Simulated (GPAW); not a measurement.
# How the plane-wave cutoff moves the magnetism of 1 ML Fe on Ta(001), 3 substrate layers, part 2 of 2

Wanted: the cheapest choice of the plane-wave cutoff that holds the magnetic results of 1 ML Fe on Ta(001), 3 substrate layers.

GPAW 26.7.0; PBE; plane waves with GPAW's PAW setups, scalar-relativistic.

So far, largest spin moment in the augmentation sphere (μB): step 2 (rung 1 (250 eV), start ferro +) 2.44; step 3 (rung 1 (250 eV), start antiferro q=(0,1/2,0) +-) 2.35; step 4 (rung 2 (325 eV), start ferro +) 2.45; step 5 (rung 2 (325 eV), start antiferro q=(0,1/2,0) +-) 2.35; step 6 (rung 3 (400 eV), start ferro +) 2.45.

## (7) Rung 3 (400 eV), start antiferro q=(0,1/2,0) +-

order2.py reads:

```python
import json
import numpy as np
from ase import Atoms
from ase.parallel import paropen, parprint
from gpaw import GPAW

atoms = Atoms(['Ta', 'Ta', 'Ta', 'Ta', 'Ta', 'Ta', 'Fe', 'Fe'],
    cell=[[3.30256, 0.0, 0.0],
         [0.0, 6.60512, 0.0],
         [0.0, 0.0, 18.63782]],
    scaled_positions=[[0.0, 0.0, 0.37558],
         [0.0, 0.5, 0.37558],
         [0.5, 0.25, 0.464179],
         [0.5, 0.75, 0.464179],
         [0.0, 0.0, 0.552777],
         [0.0, 0.5, 0.552777],
         [0.5, 0.25, 0.62442],
         [0.5, 0.75, 0.62442]],
    pbc=True,
    magmoms=[0.0, 0.0, 0.0, 0.0, 0.0, 0.0, 2.8, -2.8])
atoms.calc = GPAW(mode={'name': 'pw', 'ecut': 400},
    xc='PBE',
    kpts={'size': (8, 4, 1), 'gamma': True},
    occupations={'name': 'fermi-dirac', 'width': 0.05},
    convergence={'density': 1e-05, 'energy': 1e-05},
    maxiter=200,
    symmetry={'tolerance': 1e-4},
    txt='order2.txt')
e = atoms.get_potential_energy(force_consistent=True)
res = {'free_energy': e, 'energy_sigma0': atoms.get_potential_energy(), 'fermi_energy': atoms.calc.get_fermi_level()}
res['moments'] = atoms.get_magnetic_moments().tolist()
res['total'] = atoms.get_magnetic_moment()
parprint('site moments (muB):', np.round(res['moments'], 3))
parprint(f"total moment: {res['total']:.3f} muB")
parprint(f'free energy: {e:.6f} eV')
atoms.calc.write('order2.gpw')
with paropen('results.json', 'w') as f:
    json.dump(res, f)
```

Started as:

```sh
$ OMP_NUM_THREADS=1 mpirun -n 4 gpaw python order2.py > order2.log
```

Log:

```text
site moments (muB): [-0.    -0.     0.012 -0.012 -0.    -0.     2.353 -2.353]
total moment: -0.000 muB
free energy: -69.826386 eV

--- order2.txt ---
Input parameters:
  mode=PW(ecut=400),
  convergence={'density': 1e-05, 'energy': 1e-05},
  kpts=MonkhorstPack(size=(8, 4, 1), gamma=True),
  maxiter=200,
  occupations=Occupations(name='fermi-dirac', width=0.05),
  symmetry=Symmetry(tolerance=0.0001),
  xc=XC(name='PBE')
[...]
|         40 |         0.374 |     1.000 |         0.374 |     1.000 |
[...]
|         50 |         1.909 |     0.000 |         1.909 |     0.000 |
|         51 |         2.311 |     0.000 |         2.311 |     0.000 |
|         52 |         2.465 |     0.000 |         2.465 |     0.000 |
|        ... |               |           |               |           |
|         60 |         4.047 |     0.000 |         4.047 |     0.000 |

No gap
No difference between direct/indirect transitions

[key lines of the parts left out:]
Free energy:     -69.826386
Converged in 25 steps
dipole moment: (-47.484725, -47.484771, -0.006868)  # |e|*Ang
Fermi level: 1.273
```

Run time: 95 s. Hardware: 4 MPI ranks of Intel Xeon Platinum 8488C (Sapphire Rapids), shared host; peak memory 1.4 GiB; 6.3 min of CPU time.

Read from the output:

* magnetization: 0 μB
* final state: antiferromagnetic
* largest moment: 2.353 μB

This start lies +20.4 meV a seeded atom from the first, a change of -0.3 meV since rung 2; its largest moment is 2.35 μB.

## (8) Rung 4 (500 eV), start ferro +

order1.py reads:

```python
import json
import numpy as np
from ase import Atoms
from ase.parallel import paropen, parprint
from gpaw import GPAW

atoms = Atoms(['Ta', 'Ta', 'Ta', 'Fe'],
    cell=[[3.30256, 0.0, 0.0],
         [0.0, 3.30256, 0.0],
         [0.0, 0.0, 18.63782]],
    scaled_positions=[[0.0, 0.0, 0.37558],
         [0.5, 0.5, 0.464179],
         [0.0, 0.0, 0.552777],
         [0.5, 0.5, 0.62442]],
    pbc=True,
    magmoms=[0.0, 0.0, 0.0, 2.8])
atoms.calc = GPAW(mode={'name': 'pw', 'ecut': 500},
    xc='PBE',
    kpts={'size': (8, 8, 1), 'gamma': True},
    occupations={'name': 'fermi-dirac', 'width': 0.05},
    convergence={'density': 1e-05, 'energy': 1e-05},
    maxiter=200,
    symmetry={'tolerance': 1e-4},
    txt='order1.txt')
e = atoms.get_potential_energy(force_consistent=True)
res = {'free_energy': e, 'energy_sigma0': atoms.get_potential_energy(), 'fermi_energy': atoms.calc.get_fermi_level()}
res['moments'] = atoms.get_magnetic_moments().tolist()
res['total'] = atoms.get_magnetic_moment()
parprint('site moments (muB):', np.round(res['moments'], 3))
parprint(f"total moment: {res['total']:.3f} muB")
parprint(f'free energy: {e:.6f} eV')
atoms.calc.write('order1.gpw')
with paropen('results.json', 'w') as f:
    json.dump(res, f)
```

Started as:

```sh
$ OMP_NUM_THREADS=1 mpirun -n 4 gpaw python order1.py > order1.log
```

Log:

```text
site moments (muB): [ 0.004  0.086 -0.324  2.451]
total moment: 2.203 muB
free energy: -35.060310 eV

--- order1.txt ---
Input parameters:
  mode=PW(ecut=500),
  convergence={'density': 1e-05, 'energy': 1e-05},
  kpts=MonkhorstPack(size=(8, 8, 1), gamma=True),
  maxiter=200,
  occupations=Occupations(name='fermi-dirac', width=0.05),
  symmetry=Symmetry(tolerance=0.0001),
  xc=XC(name='PBE')

[...]
|         17 |        -1.567 |     1.000 |        -0.798 |     1.000 |
[...]
|         27 |         2.525 |     0.000 |         2.485 |     0.000 |
|         28 |         2.525 |     0.000 |         2.485 |     0.000 |
|         29 |         3.286 |     0.000 |         3.577 |     0.000 |
|        ... |               |           |               |           |
|         33 |         5.018 |     0.000 |         5.041 |     0.000 |

No gap
No difference between direct/indirect transitions

[key lines of the parts left out:]
Free energy:     -35.060310
Converged in 24 steps
dipole moment: (-23.744079, -23.744079, -0.024606)  # |e|*Ang
Fermi level: 1.230
```

It took 41 s on 4 MPI ranks; peak memory 1 GiB.

Numbers from this step:

```
magnetization  : 2.203 μB
final state    : ferromagnetic
largest moment : 2.451 μB
```

The largest moment is that of rung 3, at 1.5 times its CPU time.

## (9) Rung 4 (500 eV), start antiferro q=(0,1/2,0) +-

order2.py is the script of step 7 with these lines changed:

```diff
@@ -20,3 +20,3 @@
     magmoms=[0.0, 0.0, 0.0, 0.0, 0.0, 0.0, 2.8, -2.8])
-atoms.calc = GPAW(mode={'name': 'pw', 'ecut': 400},
+atoms.calc = GPAW(mode={'name': 'pw', 'ecut': 500},
     xc='PBE',
```

Started as:

```sh
$ OMP_NUM_THREADS=1 mpirun -n 4 gpaw python order2.py > order2.log
```

Log:

```text
site moments (muB): [-0.    -0.     0.012 -0.012 -0.    -0.     2.355 -2.355]
total moment: -0.000 muB
free energy: -70.079905 eV

--- order2.txt ---
Input parameters:
  mode=PW(ecut=500),
  convergence={'density': 1e-05, 'energy': 1e-05},
  kpts=MonkhorstPack(size=(8, 4, 1), gamma=True),
  maxiter=200,
  occupations=Occupations(name='fermi-dirac', width=0.05),
  symmetry=Symmetry(tolerance=0.0001),
  xc=XC(name='PBE')
[...]
|         40 |         0.374 |     1.000 |         0.374 |     1.000 |
[...]
|         50 |         1.910 |     0.000 |         1.910 |     0.000 |
|         51 |         2.312 |     0.000 |         2.312 |     0.000 |
|         52 |         2.465 |     0.000 |         2.465 |     0.000 |
|        ... |               |           |               |           |
|         60 |         4.047 |     0.000 |         4.047 |     0.000 |

No gap
No difference between direct/indirect transitions

[key lines of the parts left out:]
Free energy:     -70.079905
Converged in 27 steps
dipole moment: (-47.486720, -47.486803, -0.006247)  # |e|*Ang
Fermi level: 1.274
```

Wall time 2.8 min (4 MPI ranks); peak memory 1.8 GiB.

Read from the output:

```
magnetization  : 0 μB
final state    : antiferromagnetic
largest moment : 2.355 μB
```

This start lies +20.4 meV a seeded atom from the first, a change of -0.0 meV since rung 3; its largest moment is 2.35 μB.

## (10) Rung 5 (650 eV), start ferro +

order1.py is the script of step 8 with these lines changed:

```diff
@@ -16,3 +16,3 @@
     magmoms=[0.0, 0.0, 0.0, 2.8])
-atoms.calc = GPAW(mode={'name': 'pw', 'ecut': 500},
+atoms.calc = GPAW(mode={'name': 'pw', 'ecut': 650},
     xc='PBE',
```

Started as:

```sh
$ OMP_NUM_THREADS=1 mpirun -n 4 gpaw python order1.py > order1.log
```

Log:

```text
site moments (muB): [ 0.004  0.086 -0.324  2.452]
total moment: 2.203 muB
free energy: -35.075665 eV

--- order1.txt ---
Input parameters:
  mode=PW(ecut=650),
  convergence={'density': 1e-05, 'energy': 1e-05},
  kpts=MonkhorstPack(size=(8, 8, 1), gamma=True),
  maxiter=200,
  occupations=Occupations(name='fermi-dirac', width=0.05),
  symmetry=Symmetry(tolerance=0.0001),
  xc=XC(name='PBE')

[...]
|         17 |        -1.568 |     1.000 |        -0.798 |     1.000 |
[...]
|         27 |         2.525 |     0.000 |         2.485 |     0.000 |
|         28 |         2.525 |     0.000 |         2.485 |     0.000 |
|         29 |         3.286 |     0.000 |         3.577 |     0.000 |
|        ... |               |           |               |           |
|         33 |         5.018 |     0.000 |         5.041 |     0.000 |

No gap
No difference between direct/indirect transitions

[key lines of the parts left out:]
Free energy:     -35.075665
Converged in 24 steps
dipole moment: (-23.744222, -23.744222, -0.024621)  # |e|*Ang
Fermi level: 1.230
```

Elapsed: 49 s, on 4 MPI ranks; peak memory 1.2 GiB.

Numbers from this step:

| Item | Value |
| --- | --- |
| magnetization | 2.203 μB |
| final state | ferromagnetic |
| largest moment | 2.452 μB |

The largest moment is that of rung 4, at 1.2 times its CPU time.

## (11) Rung 5 (650 eV), start antiferro q=(0,1/2,0) +-

order2.py is the script of step 9 with these lines changed:

```diff
@@ -20,3 +20,3 @@
     magmoms=[0.0, 0.0, 0.0, 0.0, 0.0, 0.0, 2.8, -2.8])
-atoms.calc = GPAW(mode={'name': 'pw', 'ecut': 500},
+atoms.calc = GPAW(mode={'name': 'pw', 'ecut': 650},
     xc='PBE',
```

Started as:

```sh
$ OMP_NUM_THREADS=1 mpirun -n 4 gpaw python order2.py > order2.log
```

Log:

```text
site moments (muB): [-0.    -0.     0.012 -0.012 -0.    -0.     2.355 -2.355]
total moment: -0.000 muB
free energy: -70.110591 eV

--- order2.txt ---
Input parameters:
  mode=PW(ecut=650),
  convergence={'density': 1e-05, 'energy': 1e-05},
  kpts=MonkhorstPack(size=(8, 4, 1), gamma=True),
  maxiter=200,
  occupations=Occupations(name='fermi-dirac', width=0.05),
  symmetry=Symmetry(tolerance=0.0001),
  xc=XC(name='PBE')
[...]
|         40 |         0.373 |     1.000 |         0.373 |     1.000 |
[...]
|         50 |         1.910 |     0.000 |         1.910 |     0.000 |
|         51 |         2.312 |     0.000 |         2.312 |     0.000 |
|         52 |         2.465 |     0.000 |         2.465 |     0.000 |
|        ... |               |           |               |           |
|         60 |         4.047 |     0.000 |         4.047 |     0.000 |

No gap
No difference between direct/indirect transitions

[key lines of the parts left out:]
Free energy:     -70.110591
Converged in 24 steps
dipole moment: (-47.487004, -47.487034, -0.006263)  # |e|*Ang
Fermi level: 1.274
```

Run time: 3.3 min. Hardware: 4 MPI ranks; peak memory 2.3 GiB; 13 min of CPU time.

This step gave:

| Quantity | Value |
| --- | --- |
| magnetization | 0 μB |
| final state | antiferromagnetic |
| largest moment | 2.355 μB |

This start lies +20.4 meV a seeded atom from the first, a change of +0.0 meV since rung 4; its largest moment is 2.35 μB.

## (12) Rung 6 (800 eV), start ferro +

order1.py is the script of step 10 with these lines changed:

```diff
@@ -16,3 +16,3 @@
     magmoms=[0.0, 0.0, 0.0, 2.8])
-atoms.calc = GPAW(mode={'name': 'pw', 'ecut': 650},
+atoms.calc = GPAW(mode={'name': 'pw', 'ecut': 800},
     xc='PBE',
```

Started as:

```sh
$ OMP_NUM_THREADS=1 mpirun -n 4 gpaw python order1.py > order1.log
```

Log:

```text
site moments (muB): [ 0.004  0.086 -0.324  2.453]
total moment: 2.204 muB
free energy: -35.096994 eV

--- order1.txt ---
Input parameters:
  mode=PW(ecut=800),
  convergence={'density': 1e-05, 'energy': 1e-05},
  kpts=MonkhorstPack(size=(8, 8, 1), gamma=True),
  maxiter=200,
  occupations=Occupations(name='fermi-dirac', width=0.05),
  symmetry=Symmetry(tolerance=0.0001),
  xc=XC(name='PBE')

[...]
|         17 |        -1.568 |     1.000 |        -0.797 |     1.000 |
[...]
|         27 |         2.525 |     0.000 |         2.485 |     0.000 |
|         28 |         2.525 |     0.000 |         2.485 |     0.000 |
|         29 |         3.286 |     0.000 |         3.577 |     0.000 |
|        ... |               |           |               |           |
|         33 |         5.018 |     0.000 |         5.041 |     0.000 |

No gap
No difference between direct/indirect transitions

[key lines of the parts left out:]
Free energy:     -35.096994
Converged in 24 steps
dipole moment: (-23.744204, -23.744204, -0.024517)  # |e|*Ang
Fermi level: 1.230
```

Run time: 91 s. Hardware: 4 MPI ranks; peak memory 1.7 GiB.

Read from the output:

- magnetization: 2.204 μB
- final state: ferromagnetic
- largest moment: 2.453 μB

The largest moment is that of rung 5, at 1.9 times its CPU time.

## (13) Rung 6 (800 eV), start antiferro q=(0,1/2,0) +-

order2.py is the script of step 11 with these lines changed:

```diff
@@ -20,3 +20,3 @@
     magmoms=[0.0, 0.0, 0.0, 0.0, 0.0, 0.0, 2.8, -2.8])
-atoms.calc = GPAW(mode={'name': 'pw', 'ecut': 650},
+atoms.calc = GPAW(mode={'name': 'pw', 'ecut': 800},
     xc='PBE',
```

Started as:

```sh
$ OMP_NUM_THREADS=1 mpirun -n 4 gpaw python order2.py > order2.log
```

Log:

```text
site moments (muB): [ 0.    -0.     0.012 -0.012 -0.     0.     2.357 -2.357]
total moment: -0.000 muB
free energy: -70.153089 eV

--- order2.txt ---
Input parameters:
  mode=PW(ecut=800),
  convergence={'density': 1e-05, 'energy': 1e-05},
  kpts=MonkhorstPack(size=(8, 4, 1), gamma=True),
  maxiter=200,
  occupations=Occupations(name='fermi-dirac', width=0.05),
  symmetry=Symmetry(tolerance=0.0001),
  xc=XC(name='PBE')
[...]
|         40 |         0.373 |     1.000 |         0.373 |     1.000 |
[...]
|         50 |         1.910 |     0.000 |         1.910 |     0.000 |
|         51 |         2.311 |     0.000 |         2.311 |     0.000 |
|         52 |         2.465 |     0.000 |         2.465 |     0.000 |
|        ... |               |           |               |           |
|         60 |         4.047 |     0.000 |         4.047 |     0.000 |

No gap
No difference between direct/indirect transitions

[key lines of the parts left out:]
Free energy:     -70.153089
Converged in 30 steps
dipole moment: (-47.486970, -47.487013, -0.006055)  # |e|*Ang
Fermi level: 1.274
```

The job ended after 6.5 min (4 MPI ranks; peak memory 3 GiB).

This step gave:

| Quantity | Value |
| --- | --- |
| magnetization | 0 μB |
| final state | antiferromagnetic |
| largest moment | 2.357 μB |

This start lies +20.4 meV a seeded atom from the first, a change of +0.1 meV since rung 5; its largest moment is 2.36 μB.

## (14) Side by side

Ladder, by row:

```
rung  cutoff (eV)  state from the first start  state from the second start  second less first (meV a seeded atom)  moment, first (μB)  moment, second (μB)  CPU time (s)
   1          250               ferromagnetic            antiferromagnetic                                  20.87               2.442                2.345         354.1
   2          325               ferromagnetic            antiferromagnetic                                  20.61               2.447                2.348         404.4
   3          400               ferromagnetic            antiferromagnetic                                  20.36                2.45                2.353         488.7
   4          500               ferromagnetic            antiferromagnetic                                  20.36               2.451                2.355         828.5
   5          650               ferromagnetic            antiferromagnetic                                  20.37               2.452                2.355         994.8
   6          800               ferromagnetic            antiferromagnetic                                  20.45               2.453                2.357          1929
```

## (15) What came out

```yaml
range_of_the_moment_in_the_table_first_start: 2.44 to 2.45 μB
range_of_cpu_time: 5.9 min to 32 min
range_of_the_energy_difference: 20.4 to 20.9 meV a seeded atom
first_rung_from_which_all_stay_within_2_mev_of_the_last: 1
```

From rung 1 on the result stays within 0.43 meV of the last rung, inside the margin of 2 meV set for it, at 18 % of the last rung's cost. The first start ends lower on every rung of the table; whether functional and cell give the true order is another question.

[Logs and program files are shortened in this print: banners, set-up blocks, solver, clock and traceback lines can be left out without a mark of their own.]

[Logs are printed without paths, hosts, clocks, repeated set-up lines and the standing remarks that a program may print on its own settings, such as how far it seeks lower states.]

[Hosts, paths, dates, database ids (printed as entryN), source tags and the programs' standing remarks are cut or masked in the printed files.]

[Where a cell is said to come from a database of computed structures, the database is the Materials Project.]
